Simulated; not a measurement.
Records of electronic-structure calculations.

```cif
data_camg2h5
_symmetry_space_group_name_H-M 'P4/mmm'
_symmetry_Int_Tables_number 123
_cell_length_a 3.5673
_cell_length_b 3.5673
_cell_length_c 7.9660
_cell_angle_alpha 90.000
_cell_angle_beta 90.000
_cell_angle_gamma 90.000
_cell_volume 101.37
loop_
_atom_site_label
_atom_site_type_symbol
_atom_site_symmetry_multiplicity
_atom_site_Wyckoff_symbol
_atom_site_fract_x
_atom_site_fract_y
_atom_site_fract_z
_atom_site_occupancy
Ca1 Ca 1 a 0.00000 0.00000 0.00000 1
Mg1 Mg 2 h 0.50000 0.50000 0.71630 1
H1 H 4 i 0.50000 0.00000 0.79657 1
H2 H 1 c 0.50000 0.50000 0.00000 1
_calc_subject 'CaMg2H5: relaxing a made-up structure'
_calc_method 'DFT, PBE, plane-wave PAW, files of the set soft_1, scalar-relativistic, no spin, cell and ions relaxed at zero pressure; PAW set soft_1 (and 1 further level or step)'
_calc_program 'unnamed code'
_calc_settings_of_one_run 'cutoff 420 eV, 7×7×4 k-mesh, Fermi-Dirac occupations, smearing width 0.05 eV, PAW set soft 1'
_calc_cost '2 runs, 9.3 s in all on 4 threads of Arm Neoverse V2, shared host (the runs of this entry)'
_calc_notes 'Bands cross the Fermi level, so it is a metal or semimetal at this level. The electron count is odd, which forces that without spin polarisation or a larger cell.'
_calc_space_group_relaxed 'P4/mmm'
_calc_conventional_cell 'a = 3.567, b = 3.567, c = 7.966 Å; α = 90.0°, β = 90.0°, γ = 90.0°'
_calc_volume_per_atom '12.67 Å³ (guess 12.94)'
```

[Logs are printed without paths, hosts, clocks, repeated set-up lines and the standing remarks that a program may print on its own settings, such as how far it seeks lower states.]

[Hosts, paths, dates, database ids (printed as entryN), source tags and the programs' standing remarks are cut or masked in the printed files.]
